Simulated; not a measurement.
## LuSe (Fm-3m): phonons along a line and the smearing

Wanted: frequencies of LuSe (Fm-3m) solved wavevector by wavevector at several smearings.

Method: DFT PBEsol, scalar-relativistic, plane waves, PAW.

## Step 1: Starting point

It takes space group Fm-3m (No. 225, cubic). Conventional cell: a = 5.576 Å, b = 5.576 Å, c = 5.576 Å, α = 90.00°, β = 90.00°, γ = 90.00°. Nearest to Lu lie 6 Se at 2.79 Å. Nearest to Se lie 6 Lu at 2.79 Å. Farther neighbours and most contacts between anions are not listed.

Coordinates:

```cif
data_structure
_symmetry_space_group_name_H-M 'P 1'
_symmetry_Int_Tables_number 1
_cell_length_a 3.9428
_cell_length_b 3.9428
_cell_length_c 3.9428
_cell_angle_alpha 60.000
_cell_angle_beta 60.000
_cell_angle_gamma 60.000
_cell_volume 43.34
loop_
_atom_site_label
_atom_site_type_symbol
_atom_site_fract_x
_atom_site_fract_y
_atom_site_fract_z
_atom_site_occupancy
Lu1 Lu 0.00000 0.00000 0.00000 1
Se2 Se 0.50000 0.50000 0.50000 1
```

## Step 2: Relaxing cell and atoms

The structure is brought to rest under this functional.

Contents of input.yaml:

```yaml
crystal:
  lattice:
    - [0.0, 2.788, 2.788]
    - [2.788, 0.0, 2.788]
    - [2.788, 2.788, 0.0]
  atoms:
    - { symbol: Lu, position: [0.0, 0.0, 0.0] }
    - { symbol: Se, position: [0.5, 0.5, 0.5] }
kpoints:
  mp_grid: { grid: [10, 10, 10] }
hamiltonian:
  xc: pbesol
scf:
  occupations: { method: gaussian, width: 0.1 }
output:
  forces: true
  stress: true
  eigenvalues: true
  write_density: true
  write_potential: true
  elf: true
  volumetric_format: npy
relax:
  adjacent_minimum: "off"
  f_tol: 0.005
  max_steps: 80
  cell: { stress_tol: 0.05 }
```

Started as:

```bash
$ dft run input.yaml --threads 4 --pin off --max-ram 8192MiB --backend cpu --events-out ev --progress --plain --runs-dir out
```

Numbers of over 12 decimals in the logs are rounded to 6 here.

The program printed:

```text
[the first part of the log is left out]
  E_xc         = -322.904425
  E_vxc        = -359.774479  (∫ρ·V_xc dr)
  E_paw        = -9122.886786  (= ΣΔE_a)
  E_vpaw       = 567.877277  (= ΣTr[D̂ρ^β])
  E_aug_tail   = -0.000568  (compensation charges beyond the density's cutoff)
  E_ewald      = -6368.884464
  E_core_change = 2.200618  (= ΣΔE_core)
  E_smearing   = -0.004355  (= −TS)
  E_closure    = -0.000000  (closes the sum)
  Σ components = -20038.928640   (vs F -20038.928640, Δ=0.00e0)
--- Forces (eV/Å), atoms counted from 1 ---
  atom   1  Lu     0.00000000    -0.00000000     0.00000000
  atom   2  Se    -0.00000000     0.00000000    -0.00000000
  max |Σ_I F_I| component: 1.83e-29 eV/Å
--- Stress (GPa, compression-positive) ---
       -0.034198       0.000000      -0.000000
        0.000000      -0.034198       0.000000
       -0.000000       0.000000      -0.034198
  P = ⅓ Tr σ = -0.0342 GPa (-0.342 kbar)
--- Band table (eV; the first three rows and the last of 47) ---
  k-point 0: bands = ["-40.9513", "-33.0788", "-33.0788", "-33.0649", "-33.0649", "-33.0649", "-11.6387", "-11.6387", "-11.6387", "0.3667", "10.1012", "10.1012", "10.1012", "10.2447", "10.2882", "10.2882", "10.2882", "13.3877", "13.3877", "13.3877", "16.0521", "16.0521", "16.0521", "16.6334", "16.9861"]
  k-point 1: bands = ["-40.9508", "-33.0788", "-33.0788", "-33.0649", "-33.0649", "-33.0649", "-11.6592", "-11.6401", "-11.6401", "0.4756", "10.0782", "10.1082", "10.1082", "10.2471", "10.2839", "10.2839", "10.2883", "12.5679", "13.0162", "13.0162", "16.1535", "16.2734", "16.2734", "17.4720", "17.5144"]
  k-point 2: bands = ["-40.9494", "-33.0789", "-33.0789", "-33.0648", "-33.0648", "-33.0648", "-11.7120", "-11.6436", "-11.6436", "0.7753", "9.9676", "10.1304", "10.1304", "10.2531", "10.2731", "10.2731", "10.2888", "11.2666", "12.3208", "12.3208", "16.2843", "16.8089", "16.8089", "18.7742", "18.7742"]
  k-point 46: bands = ["-40.9443", "-33.0788", "-33.0782", "-33.0648", "-33.0646", "-33.0643", "-11.7656", "-11.7361", "-11.7098", "1.4914", "10.0418", "10.1517", "10.1775", "10.2544", "10.2574", "10.2682", "10.2871", "10.5377", "10.8978", "11.0051", "16.3918", "18.0085", "18.2072", "19.8917", "20.1500"]
--- Relaxed structure (3 steps of the walk, 2 accepted, 1 SCFs on fresh bases) ---
  F+E_penalty+E_count = -20038.92864034 eV   max|allowed force component| = 1.134e-29 eV/Å   (the final SCF, on the basis selected at the relaxed cell)
  cell:  # Å, volume = 42.7798 Å³
    - [0, 2.775893, 2.775893]
    - [2.775893, 0, 2.775893]
    - [2.775893, 2.775893, 0]
  atoms:
    - { symbol: Lu, position: [0, 0, 0] }
    - { symbol: Se, position: [0.500000, 0.500000, 0.500000] }
```

Elapsed: 3.9 s, on 4 threads of Arm Neoverse V2, shared host; peak memory 0.4 GiB.

Step by step:

```
step  energy less that of the first step (eV)  largest force component (eV/Å)  pressure (GPa)  volume (Å³)
   1                                   0.0000                          0.0000           -1.21        43.34
   2                                   0.0007                          0.0000            1.55        42.08
   3                                  -0.0024                          0.0000           -0.03        42.78
   4                                  -0.0022                          0.0000           -0.03        42.78
```

The log counts 1 steps on a newly chosen plane-wave basis, not all of them marked here; energy and pressure can jump at such steps. Relaxation step 2 was tried and not accepted.

```
conventional cell, symmetrised  before  after  change
                         a (Å)   5.576  5.552  -0.4 %
                         b (Å)   5.576  5.552  -0.4 %
                         c (Å)   5.576  5.552  -0.4 %
              volume (Å³/atom)   21.67  21.39  -1.3 %
```

Final coordinates:

```xyz
2
Lattice="0.0000 2.7759 2.7759 2.7759 0.0000 2.7759 2.7759 2.7759 0.0000" Properties=species:S:1:pos:R:3 pbc="T T T"
Lu    0.0000    0.0000    0.0000
Se    2.7759    2.7759    2.7759
```

This step gave:

```yaml
pressure: -0.03420 GPa
volume_per_atom: 21.39 Å³
metallic_on_mesh: yes
gap_on_the_k_mesh: 0 eV
```

Valence density in the ac plane of the conventional cell at fractional y = 0.000, with atoms of Lu and Se within 0.2 Å of it. It is the smooth field of the valence electrons, not physical close to the nuclei.

Ten steps, logarithmic in the rise over the least value, from '_' (0 e/Å³) to '@' (38 e/Å³), each cell a mean:
```
@@##--__..::**%%##--..__..++%%
**==..____..--==--::..____--++
::..________........________..
______________________________
....________......________....
==::..____..==++++::____..::--
%%++::..__--##@@%%++..__..--##
@@**::....--##@@@@++..__..==%%
**==::____::**####==..__..--**
::::..______::----..______..::
..____________..____________..
______________....____________
--::______..::::::..______..--
##++::____::==**++::..__..==##
@@##--__..::**@@%%==..__::**@@
```
Columns run along a (5.6 Å), rows up along c (5.6 Å), edges of the conventional cell, whose origin can differ from the input's. Atoms in or near the plane, at fractional coordinates: Lu at (0.00, 0.00), Lu at (0.50, 0.50), Se at (0.50, 0.00), Se at (0.00, 0.50).

ELF in the ac plane of the conventional cell at fractional y = 0.000, with atoms of Lu and Se within 0.2 Å of it. It is the smooth field of the valence electrons, not physical close to the nuclei.

Ten even steps from '0' (0.11) to '9' (0.85), each cell a mean:
```
994068624882289
862058878872048
210036788751002
221112222211122
876300121001578
888502687402788
368505999712884
168515999822872
588504899612786
887400455202688
654200010001356
100024555531000
530047888861024
983058866872169
995168513882289
```
Columns run along a (5.6 Å), rows up along c (5.6 Å), edges of the conventional cell, whose origin can differ from the input's. Atoms in or near the plane, at fractional coordinates: Lu at (0.00, 0.00), Lu at (0.50, 0.50), Se at (0.50, 0.00), Se at (0.00, 0.50).

Electrostatic potential energy in the ac plane of the conventional cell at fractional y = 0.000, with atoms of Lu and Se within 0.2 Å of it. With pseudopotentials it is smooth inside the atoms' cores, unlike the true potential.

Ten even steps from '_' (-68 eV) to '@' (17 eV), each cell a mean:
```
__::**@@@@####%%%%##%%@@%%==__
--++%%@@@@%%######%%@@@@%%**==
##%%@@@@@@@@@@%%%%@@@@@@@@%%%%
@@@@@@@@@@@@@@@@@@@@@@@@@@@@@@
%%@@@@@@@@@@%%%%%%@@@@@@@@@@%%
####%%@@@@%%++--==##@@@@@@%%##
%%####@@@@**::__..==%%@@%%##%%
%%%%##@@%%**..____--%%@@%%##%%
%%##%%@@@@##--..::++%%@@@@####
##%%@@@@@@%%##****%%@@@@@@%%##
@@@@@@@@@@@@@@%%@@@@@@@@@@@@@@
%%@@@@@@@@@@@@@@@@@@@@@@@@@@@@
**##%%@@@@@@%%####%%@@@@@@%%**
..==##@@@@%%##%%####@@@@%%++::
__..**%%@@##%%%%%%##%%@@##--__
```
Columns run along a (5.6 Å; values clipped at the 3rd and 97th percentile), rows up along c (5.6 Å), edges of the conventional cell, whose origin can differ from the input's. Atoms in or near the plane, at fractional coordinates: Lu at (0.00, 0.00), Lu at (0.50, 0.50), Se at (0.50, 0.00), Se at (0.00, 0.50).

The largest force is now zero by symmetry and the largest stress component 0.034 GPa, small enough for phonons.

## Step 3: Wavevectors along a line: Fermi–Dirac smearing of 0.1 eV

Each wavevector is solved by itself, so no interpolation smooths a dip of the branch.

Contents of input.yaml:

```yaml
crystal:
  lattice:
    - [0.0, 2.7758933443, 2.7758933443]
    - [2.7758933443, 0.0, 2.7758933443]
    - [2.7758933443, 2.7758933443, 0.0]
  atoms:
    - { symbol: Lu, position: [0.0, 0.0, 0.0] }
    - { symbol: Se, position: [0.5, 0.5, 0.5] }
kpoints:
  mp_grid: { grid: [16, 16, 16] }
hamiltonian:
  xc: pbesol
scf:
  occupations: { method: fermi_dirac, width: 0.1 }
output:
  eigenvalues: true
phonons:
  method: dfpt
  qpoints:
    - [0, 0, 0]
    - [0.0625, 0.0, 0.0625]
    - [0.1875, 0.0, 0.1875]
    - [0.3125, 0.0, 0.3125]
    - [0.4375, 0.0, 0.4375]
```

The program printed:

```text
[...]
Crystal: 2 atoms, lattice volume = 42.780 Å³
Basis set: ecut = 420 eV, 869 PW (Γ), exchange–correlation on 54×54×54 points (8 copies of the dense FFT grid, shifted against one another)
Bands: 25, of which v1, the nominal top of the filled ones, is band 21 counted from 1 (20 counted from 0)
Symmetry: 48 space group operations
k-points: 145 of 4096
[...]
SCF iter   1: F=—  HF=-20038.948531 eV  |F-HF|=—  |Δ(HF+E_count)|=         —  Δρ=2.39e-3  dr2=3.23e-3  ethr=1.77e-3  ⟨swp⟩=6.3  Hψ=38387  notcnv=0  defer=1
automatic band count: the SCF goes on with 29 bands, as 25 were too few: the levels above may hold too much charge
[...]
SCF iter   2: F=—  HF=-20038.944856 eV  |F-HF|=—  |Δ(HF+E_count)|=   3.67e-3  Δρ=1.41e-3  dr2=1.07e-3  ethr=7.88e-6  ⟨swp⟩=3.1  Hψ=10168  notcnv=0  defer=8
[...]
SCF iter  11: F=-20038.944683 eV  HF=-20038.944683 eV  |F-HF|=0.00e0  |Δ(HF+E_count)|=  3.64e-12  Δρ=5.38e-8  dr2=1.80e-12  ethr=1.00e-12  ⟨swp⟩=12.2  Hψ=27473  notcnv=0
SCF 1 converged in 11 iterations: F = -20038.944683 eV  dr2 = 1.80e-12
[...]
NSCF: frozen V_eff on 145 k-points
[...]
DFPT response loops at q = (0, 0, 0) (fractional): preconditioner auto → Kerker (q_TF=auto, 2.709 Å⁻¹) (partly filled bands, converged f_vac=0.000); β = 1.00, the filter's whole step (`scf.mixing.beta` (0.50) is not read by the response loops under this deck's `scf.mixing.preconditioner`; to damp them name `kerker` or `kerker_dos`, under which they read `scf.mixing.beta`, and type it under 1.00, their step now; both keys bind the ground state too); Broyden in place of MSR1
[...]
SCF converged after 11 iterations
Free energy (F): -20038.944683 eV
[...]
Internal energy: -20038.914275 eV  (E = F + TS)
E sigma→0 (E₀):  -20038.929479 eV
Entropy (-TS):   -0.030407 eV (-15.204 meV/atom)
Fermi energy:    16.300337 eV
[...]
--- Band table (eV; the first three rows and the last of 145) ---
  k-point 0: bands = [... 17 lower, 13.3903, 13.3903, 13.3903, 16.0512, 16.0512, 16.0512, 16.6343, 16.9851, ... 4 higher]
  k-point 1: bands = [... 17 lower, 13.0170, 13.2300, 13.2300, 16.1167, 16.1447, 16.1447, 16.9870, 17.2003, ... 4 higher]
  k-point 2: bands = [... 17 lower, 12.2398, 12.8526, 12.8526, 16.1750, 16.3808, 16.3808, 17.7817, 17.7817, ... 4 higher]
  k-point 144: bands = [... 17 lower, 10.7426, 10.7426, 10.7975, 17.3040, 17.3040, 18.0304, 19.9001, 20.1494, ... 4 higher]
--- Phonons (Γ-DFPT): 2 representative perturbations + reference (Σ response iterations 6) ---
  ASR residual: 5.140e-4 → 0.000e0 eV/Å²; symmetrization residual: 2.560e-6 eV/Å²
  ASR residual per site (eV/Å²): 5.14e-4 4.59e-5
  Γ frequencies (cm⁻¹): 0.00 0.00 0.00 191.01 191.01 191.01
  non-analytic LO–TO correction: not included (Born effective charges unavailable; polar crystals: no LO–TO splitting at Γ)
--- Phonons (arbitrary-q DFPT): 5 explicit q-points ---
  q = [0, 0, 0] (of the zone-centre solve; hermiticity 7.01e-7, symmetrization 2.79e-12): -0.00 -0.00 0.00 191.01 191.01 191.01
  q = [0.0625, 0, 0.0625] (4 solved perturbations in 3616 linear systems a pass and spin channel, the states on 1160 of 4096 k-point pairs; hermiticity 6.96e-7, symmetrization 7.38e-12): 7.96 7.96 35.69 190.09 191.04 191.04
[...]
sum rule: each row above includes the acoustic sum rule's correction from the zone centre's row sums; it moved no ω² by more than (0.89 cm⁻¹)²
```

The job ended after 7.5 min (4 threads; peak memory 3.4 GiB; 29 min of CPU time).

Each wavevector solved by linear response. Frequency against |q| along the line:

```csv
|q| along the line (Å⁻¹),mode 1 (cm⁻¹),mode 2 (cm⁻¹),mode 3 (cm⁻¹),mode 4 (cm⁻¹),mode 5 (cm⁻¹),mode 6 (cm⁻¹)
0.000,0,0,0,191,191,191
0.141,7.96,7.96,35.7,190,191,191
0.424,28.3,28.3,84.5,182,191,191
0.707,42.5,42.5,68.3,187,190,190
0.990,33.0,44.1,44.1,191,191,196
```

## Step 4: Wavevectors along a line: Fermi–Dirac smearing of 0.25 eV

Each wavevector is solved by itself, so no interpolation smooths a dip of the branch.

Changes to input.yaml since step 3:

```diff
@@ -13,3 +13,3 @@
 scf:
-  occupations: { method: fermi_dirac, width: 0.1 }
+  occupations: { method: fermi_dirac, width: 0.25 }
 output:
```

Wider smearing eases the sum over k-points of a metal but moves the result away from its zero-temperature value.

The program printed:

```text
band count auto-derived: 26 (N_el = 41.0; filled up to band 21; 25 by the electrons, moments and atoms)
[...]
Crystal: 2 atoms, lattice volume = 42.780 Å³
Basis set: ecut = 420 eV, 869 PW (Γ), exchange–correlation on 54×54×54 points (8 copies of the dense FFT grid, shifted against one another)
Bands: 26, of which v1, the nominal top of the filled ones, is band 21 counted from 1 (20 counted from 0)
Symmetry: 48 space group operations
k-points: 145 of 4096
[...]
SCF iter   1: F=—  HF=-20039.025479 eV  |F-HF|=—  |Δ(HF+E_count)|=         —  Δρ=2.40e-3  dr2=3.33e-3  ethr=1.77e-3  ⟨swp⟩=6.4  Hψ=40367  notcnv=0
[...]
SCF iter  11: F=-20039.021634 eV  HF=-20039.021634 eV  |F-HF|=3.64e-12  |Δ(HF+E_count)|=  3.64e-12  Δρ=3.73e-8  dr2=7.44e-13  ethr=1.00e-12  ⟨swp⟩=7.1  Hψ=22856  notcnv=0
SCF 1 converged in 11 iterations: F = -20039.021634 eV  dr2 = 7.44e-13
[...]
WARN: eigensolver did not converge in 2 slots of this pass, the one above among them; of largest residual over every band (k=57): 1 band(s) unlocked (lowest unlocked band 30, counted from 0; max residual 2.05e-4 eV among the unlocked bands, 2.05e-4 eV over every band); of lowest unlocked band (k=57): band 30
[...]
SCF converged after 11 iterations
Free energy (F): -20039.021634 eV
[...]
Internal energy: -20038.841162 eV  (E = F + TS)
E sigma→0 (E₀):  -20038.931398 eV
Entropy (-TS):   -0.180471 eV (-90.236 meV/atom)
Fermi energy:    16.259850 eV
[...]
--- Band table (eV; the first three rows and the last of 145) ---
  k-point 0: bands = [... 17 lower, 13.3912, 13.3912, 13.3912, 16.0531, 16.0531, 16.0531, 16.6347, 16.9878, ... 6 higher]
  k-point 1: bands = [... 17 lower, 13.0179, 13.2309, 13.2309, 16.1184, 16.1465, 16.1465, 16.9874, 17.2030, ... 6 higher]
  k-point 2: bands = [... 17 lower, 12.2410, 12.8536, 12.8536, 16.1765, 16.3827, 16.3827, 17.7842, 17.7842, ... 6 higher]
  k-point 144: bands = [... 17 lower, 10.7439, 10.7439, 10.8004, 17.3056, 17.3056, 18.0326, 19.9036, 20.1533, ... 6 higher]
[...]
ASR residual: 9.434e-4 → 0.000e0 eV/Å²; symmetrization residual: 3.404e-6 eV/Å²
  ASR residual per site (eV/Å²): 9.43e-4 3.79e-5
  Γ frequencies (cm⁻¹): 0.00 0.00 0.00 187.96 187.96 187.96
[...]
--- Phonons (arbitrary-q DFPT): 5 explicit q-points ---
[...]
```

Wall time 8.3 min (4 threads); peak memory 3.5 GiB; 32 min of CPU time.

Each wavevector solved by linear response. Frequency against |q| along the line:

```csv
|q| along the line (Å⁻¹),mode 1 (cm⁻¹),mode 2 (cm⁻¹),mode 3 (cm⁻¹),mode 4 (cm⁻¹),mode 5 (cm⁻¹),mode 6 (cm⁻¹)
0.000,0,0,0,188,188,188
0.141,8.72,8.72,35.5,187,188,188
0.424,28.2,28.2,84.8,180,188,188
0.707,40.7,40.7,69.5,185,188,188
0.990,24.6,41.4,41.4,189,189,195
```

Against step 3 (now smearing width 0.25 eV), the free energy moves by -38.5 meV an atom.

(Continued in part 2 of 2.)

[Logs are printed without paths, hosts, clocks, repeated set-up lines and the standing remarks that a program may print on its own settings, such as how far it seeks lower states.]

[Hosts, paths, dates, database ids (printed as entryN), source tags and the programs' standing remarks are cut or masked in the printed files.]
